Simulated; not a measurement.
# What ScCuSO (built on the sites of a database entry of ScCuS2) distorts into

Which phase does ScCuSO (built on the sites of a database entry of ScCuS2) fall into along its unstable mode, and how much energy does it gain?

Method: DFT LDA, scalar-relativistic, plane waves, norm-conserving pseudopotentials.

This is a report of a sequence of runs, with most program output left out.

The structure was built from a prototype and need not be the compound's stable phase.

## 1. Set-up

The structure is trigonal, space group P3m1 (No. 156). The conventional cell has a = 3.327 Å, b = 3.327 Å, c = 5.732 Å, α = 90.00°, β = 90.00°, γ = 120.00°. Nearest to Sc lie 3 O at 2.18 Å and 3 S at 2.46 Å. Cu has 1 S at 2.13 Å and 3 O at 2.18 Å nearest. Nearest to S lie 1 Cu at 2.13 Å and 3 Sc at 2.46 Å. Nearest to O lie 3 Sc at 2.18 Å and 3 Cu at 2.18 Å. Farther neighbours and most contacts between anions are not listed.

## 2. Linear response at the zone centre

The cell comes from relaxations at this level that are not shown. The zone centre is the only wavevector solved here; it holds the modes that light can see, as far as symmetry allows. The response to a homogeneous field gives the Born charges and the dielectric tensor.

Input file input.yaml:

```yaml
crystal:
  lattice:
    - [3.3269663896, -2.639e-06, 0.0]
    - [-1.6634809093, 2.8812387304, 0.0]
    - [0.0, 0.0, 5.7315639064]
  atoms:
    - { symbol: Sc, position: [0.0, 0.0, 0.043609255] }
    - { symbol: Cu, position: [0.3333333333, 0.6666666667, 0.4027407295] }
    - { symbol: S, position: [0.3333333333, 0.6666666667, 0.774721594] }
    - { symbol: O, position: [0.6666666667, 0.3333333333, 0.2217284215] }
kpoints:
  mp_grid: { grid: [15, 15, 8] }
hamiltonian:
  xc: lda
  pseudopotentials: { kind: nc }
scf:
  occupations: { method: fixed }
output:
  eigenvalues: true
phonons:
  method: dfpt
  dielectric: true
  rigid_motions: translations
```

Run with:

```console
dft run input.yaml --threads 4 --pin off --max-ram 14336MiB --backend cpu --events-out ev --progress --plain --runs-dir out
```

It took 12 min on 4 threads of Intel Xeon 6975P-C (Granite Rapids), shared host; peak memory 13 GiB.

This step gave:

```
gap on the k-mesh                                       : 0.2620 eV
volume per atom                                         : 13.74 Å³
sum-rule residual before enforcement                    : 3.38e-4 eV/Å²
miss of the charge sum rule                             : 0.001925 e
estimated error of the dielectric tensor                : 0.1867
estimated error of the Born charges                     : 0.08726 e
point group                                             : 3m
highest optical mode at the zone centre (no LO-TO term) : 473.5 cm⁻¹
lowest optical zone-centre mode                         : -102 cm⁻¹
mean high-frequency dielectric constant                 : 10.24
largest Born charge (third of the trace)                : 3.903 e
top of the zone-centre spectrum with the field          : 487.8 cm⁻¹
```

Without the LO-TO term. Patterns of degenerate modes are one choice out of their space. The modes at Γ (shares of kinetic energy by element, %) (negative means imaginary):

```
mode  frequency (cm⁻¹)  symmetry  Sc %  Cu %  S %  O %
   1            -102.0         E    13    58   13   16
   2            -102.0         E    13    58   13   16
   3               0.0  acoustic    29    41   20   10
   4               0.0  acoustic    29    41   20   10
   5               0.0  acoustic    29    41   20   10
   6             240.6         E    14     0   65   21
   7             240.6         E    14     0   65   21
   8             241.2        A1    20    53    2   25
   9             274.0         E    44     1    1   53
  10             274.0         E    44     1    1   53
  11             387.5        A1    34     3    1   63
  12             473.5        A1    17     4   76    2
```

Displacements in mode 2 (-102.0 cm⁻¹), the largest set to 1:
```
Sc1 -0.54 -0.09  0.00
Cu2  0.96  0.17  0.00
S3  -0.65 -0.11  0.00
O4  -1.00 -0.17  0.00
```

Displacements in mode 9 (274.0 cm⁻¹), the largest set to 1:
```
Sc1 -0.10 -0.54  0.00
Cu2  0.02  0.08  0.00
S3   0.02  0.10  0.00
O4   0.19  1.00  0.00
```

Before it was imposed, the acoustic sum rule was missed by 3.4e-4 eV/Å² and the charge sum rule by 0.0019 e. Small misses are needed for a sound result but don't prove that mesh and cutoff are converged. The lowest optical mode is imaginary, 102.0i cm⁻¹, so the energy falls along it.

The log warns of the k mesh: “the force constants stand on the 15×15×8 k-mesh, whose period is 13.50 times the interband length at k = (0.0000, 0.0000, 0.0000), direct gap 0.262 eV, under 14: take them and everything formed from them as unconverged”.

## 3. The mode frozen in, largest atomic shift 0 Å

The mode followed lies at Γ with frequency 102.0i cm⁻¹ and is 2-fold degenerate, the softest among the wavevectors solved. At small amplitude the distorted cell has space group no. 1 by a symmetry search on the positions. The undistorted cell that holds it gives the zero of energy on the same k mesh.

input.yaml, as its differences from that of step 2:

```diff
@@ -6,3 +6,3 @@
   atoms:
-    - { symbol: Sc, position: [0.0, 0.0, 0.043609255] }
+    - { symbol: Sc, position: [1.0, 0.0, 0.043609255] }
     - { symbol: Cu, position: [0.3333333333, 0.6666666667, 0.4027407295] }
@@ -16,8 +16,6 @@
 scf:
-  occupations: { method: fixed }
+  occupations: { method: gaussian, width: 0.02 }
 output:
+  forces: true
+  stress: true
   eigenvalues: true
-phonons:
-  method: dfpt
-  dielectric: true
-  rigid_motions: translations
```

Wall time 15 s (4 threads); peak memory 1.1 GiB.

This step gave:

```yaml
pressure: -0.002401 GPa
energy_from_the_undistorted_cell: 0 meV/atom
```

The run ends at a pressure of 0.00 GPa, with forces up to 6.5e-4 eV/Å.

## 4. The mode frozen in, largest atomic shift 0.14 Å

The atoms are moved along the unstable eigenvector, the largest shift by 0.14 Å, with the cell fixed.

input.yaml, the sections that differ from step 3:

```yaml
crystal:
  lattice:
    - [3.3269663896, -2.639e-06, 0.0]
    - [-1.6634809093, 2.8812387304, 0.0]
    - [0.0, 0.0, 5.7315639064]
  atoms:
    - { symbol: Sc, position: [1.0240689104, 0.0209820606, 0.043609255] }
    - { symbol: Cu, position: [0.2904438653, 0.6292777944, 0.4027407295] }
    - { symbol: S, position: [0.3623119233, 0.691928738, 0.774721594] }
    - { symbol: O, position: [0.71131701, 0.3722572478, 0.2217284215] }
# kpoints, hamiltonian, scf, output: as in step 3
```

Run time: 70 s. Hardware: 4 threads; peak memory 3.3 GiB.

Numbers from this step:

```
pressure                         : 1.045 GPa
gap on the k-mesh                : 0.5096 eV
energy from the undistorted cell : -5.42 meV/atom
```

The energy, extrapolated to zero smearing, is -5.42 meV/atom against the undistorted cell.

The run ends at a pressure of 1.04 GPa, with forces up to 0.36 eV/Å.

## 5. Energy along the mode, all amplitudes (two of the runs are shown above)

An imaginary frequency means negative curvature, so the energy should fall and then rise again as anharmonic terms take over.

Numbers from this step:

* depth at the lowest point sampled: 5.42 meV/atom
* largest atomic shift at that point: 0.14 Å

Energy from the parent against largest shift of an atom, one sign:

```
largest shift of an atom, one sign (Å)  energy from the parent (meV/atom)
                                 0.000                                  0
                                 0.040                             -0.748
                                 0.080                              -2.66
                                 0.140                              -5.42
                                 0.220                              0.489
                                 0.320                               51.5
```

Displacement at unit largest shift by atom:

```
atom  x (Å)  y (Å)  z (Å)  size
 Sc1   0.32   0.43   0.00  0.54
 Cu2  -0.57  -0.77   0.00  0.96
  S3   0.39   0.52   0.00  0.65
  O4   0.60   0.80   0.00  1.00
```

The lowest of the steps tried is at 0.14 Å, 5.42 meV/atom below the parent; the bottom of the well need not coincide with a step.

## 6. Relaxing from the distorted cell

Starting from the lowest point found, all atoms and the cell are let go, so that strain and other modes of the same symmetry can join in.

input.yaml, as its differences from that of step 4:

```diff
@@ -16,3 +16,3 @@
 scf:
-  occupations: { method: gaussian, width: 0.02 }
+  occupations: { method: fixed }
 output:
@@ -21 +21,6 @@
   eigenvalues: true
+relax:
+  adjacent_minimum: "off"
+  f_tol: 0.002
+  max_steps: 120
+  cell: { stress_tol: 0.03 }
```

Wall time 20 min (4 threads); peak memory 3.9 GiB.

The steps of the relaxation:

```
step  energy less that of the first step (eV)  largest force component (eV/Å)  pressure (GPa)  volume (Å³)
   1                                   0.0000                          0.3491            1.04        54.94
   2                                  -0.0169                          0.2720            0.30        55.33
   3                                  -0.0567                          0.2450           -0.90        55.90
   4                                  -0.1408                          0.4537           -1.07        56.48
   5                                  -0.2758                          0.4456           -0.05        56.68
   6                                  -0.4377                          0.5427           -0.36        57.02
   7                                  -0.6129                          0.7243           -1.21        56.94
   8                                  -0.8164                          0.5529           -0.71        55.92
   9                                  -0.8552                          1.1392            1.74        54.80
  10                                  -1.0094                          0.5716            0.61        54.33
  11                                  -0.9027                          1.4455            1.96        54.10
  12                                  -1.0650                          0.0964            0.49        54.13
  13                                  -1.0672                          0.0192           -0.08        54.35
  14                                  -1.0673                          0.0030           -0.02        54.33
  15                                  -1.0673                          0.0001            0.00        54.32
 16*                                  -1.0680                          0.0001            0.06        54.32
  17                                  -1.0680                          0.0006            0.00        54.34
 18*                                  -1.0680                          0.0005            0.00        54.34
```

Relaxation steps marked * repeat the geometry before them on a plane-wave basis chosen anew for their cell, so energy and pressure can jump there. Relaxation step 11 was tried and not accepted.

```
     cell as run  before  after  change
           a (Å)   3.327  3.448  +3.6 %
           b (Å)   3.327  3.448  +3.6 %
           c (Å)   5.732  5.278  -7.9 %
volume (Å³/atom)   13.74  13.59  -1.1 %
```

The atoms that moved most (Å, as changes of fractional coordinates times the final cell):

```
atom      dx      dy      dz  length
 Cu2  -1.183  -0.599   0.662   1.482
  S3   0.401   0.209  -0.299   0.542
  O4   0.371   0.168  -0.318   0.517
 Sc1   0.411   0.222  -0.045   0.469
```

Numbers from this step:

- pressure: 0.003157 GPa
- gap on the k-mesh: 1.333 eV
- volume per atom: 13.59 Å³

The distorted start has space group P1; the relaxation ends in P3m1.

## 7. The new phase in its own primitive cell

The relaxed structure is symmetrised, reduced to its primitive cell and relaxed tightly, as its phonons need.

input.yaml, the sections that differ from step 6:

```yaml
crystal:
  lattice:
    - [3.4481154727, 0.0, 0.0]
    - [-1.7240577363, 2.9861555945, 0.0]
    - [0.0, 0.0, 5.2777710489]
  atoms:
    - { symbol: Sc, position: [0.0, 0.0, 0.0350746039] }
    - { symbol: Cu, position: [0.6666666667, 0.3333333333, 0.5281711457] }
    - { symbol: S, position: [0.3333333333, 0.6666666667, 0.7180755822] }
    - { symbol: O, position: [0.6666666667, 0.3333333333, 0.1614786682] }
kpoints:
  mp_grid: { grid: [9, 9, 6] }
relax:
  adjacent_minimum: "off"
  f_tol: 0.001
  max_steps: 60
  cell: { stress_tol: 0.01 }
# hamiltonian, scf, output: as in step 6
```

It took 9.9 s on 4 threads; peak memory 0.67 GiB; 39 s of CPU time.

Little changed from the start: no atom moved by 0.005 Å and no cell edge by 0.1 %.

This step gave:

- pressure: 0.003739 GPa
- gap on the k-mesh: 1.351 eV
- direct gap on mesh: 1.741 eV

The largest force component left is 0.52 meV/Å and the pressure is 0.004 GPa, within the tolerances set. The cell now holds 13.59 Å³/atom.

## 8. The phases reached

The phases reached along the modes that were followed are set side by side.

Energies are those of the first relaxation, on the mesh of the frozen mode; space group, volume and gap are those of the last relaxation. Phases, by row:

```
          mode frozen in  space group  energy from parent (meV/atom)  volume (Å³/atom)  gap on mesh (eV)  lowest zone-centre optical mode (cm⁻¹)  largest shift (Å)
                  parent         P3m1                              0             13.73             0.262                                       –                  –
q = (0, 0, 0), 102i cm⁻¹           Cm                         -123.4             13.48             0.405                                       –              1.153
q = (0, 0, 0), 102i cm⁻¹         P3m1                         -272.4             13.59             1.351                                       –              1.633
```

## 9. Results

| Property | Result |
| --- | --- |
| unstable mode of the parent | q = (0, 0, 0), 102i cm⁻¹ |
| depth at the lowest point sampled | 5.42 meV/atom |
| largest atomic shift at that point | 0.14 Å |
| space group reached (within 0.01 Å) | P3m1 |
| energy gained over the parent (first relaxation, on the mesh of the frozen mode) | 272 meV/atom |
| volume per atom, phase reached | 13.6 Å³ |
| gap on the k-mesh, phase reached | 1.35 eV |

In words: Along this mode the structure falls into P3m1, 272 meV/atom below the parent. At the parent's cell the well is 5.42 meV/atom deep on the steps tried, with its lowest point at a shift of 0.14 Å. Relaxing atoms and cell changes the gain by +267.01 meV/atom against the lowest step (energies at zero smearing). Most of the total comes from this relaxation. The end point has the space group of the parent. The modes of the phase reached were not computed on this path. Of the 2 patterns followed to their end from this parent, this one reaches the lowest energy. Each path keeps the symmetry of its pattern, so a lower phase may lie along a pattern not tried. With the field response the log warns that the k mesh is coarse for the force constants too, so the frequencies may not be converged. In this run the field response is not settled by the k meshes in reach, so its dielectric tensor, Born charges and longitudinal modes are rough. The starting cell was built on a prototype and not taken from a measurement, so the phase need not exist.

[Logs are printed without paths, hosts, clocks, repeated set-up lines and the standing remarks that a program may print on its own settings, such as how far it seeks lower states.]

[Hosts, paths, dates, database ids (printed as entryN), source tags and the programs' standing remarks are cut or masked in the printed files.]
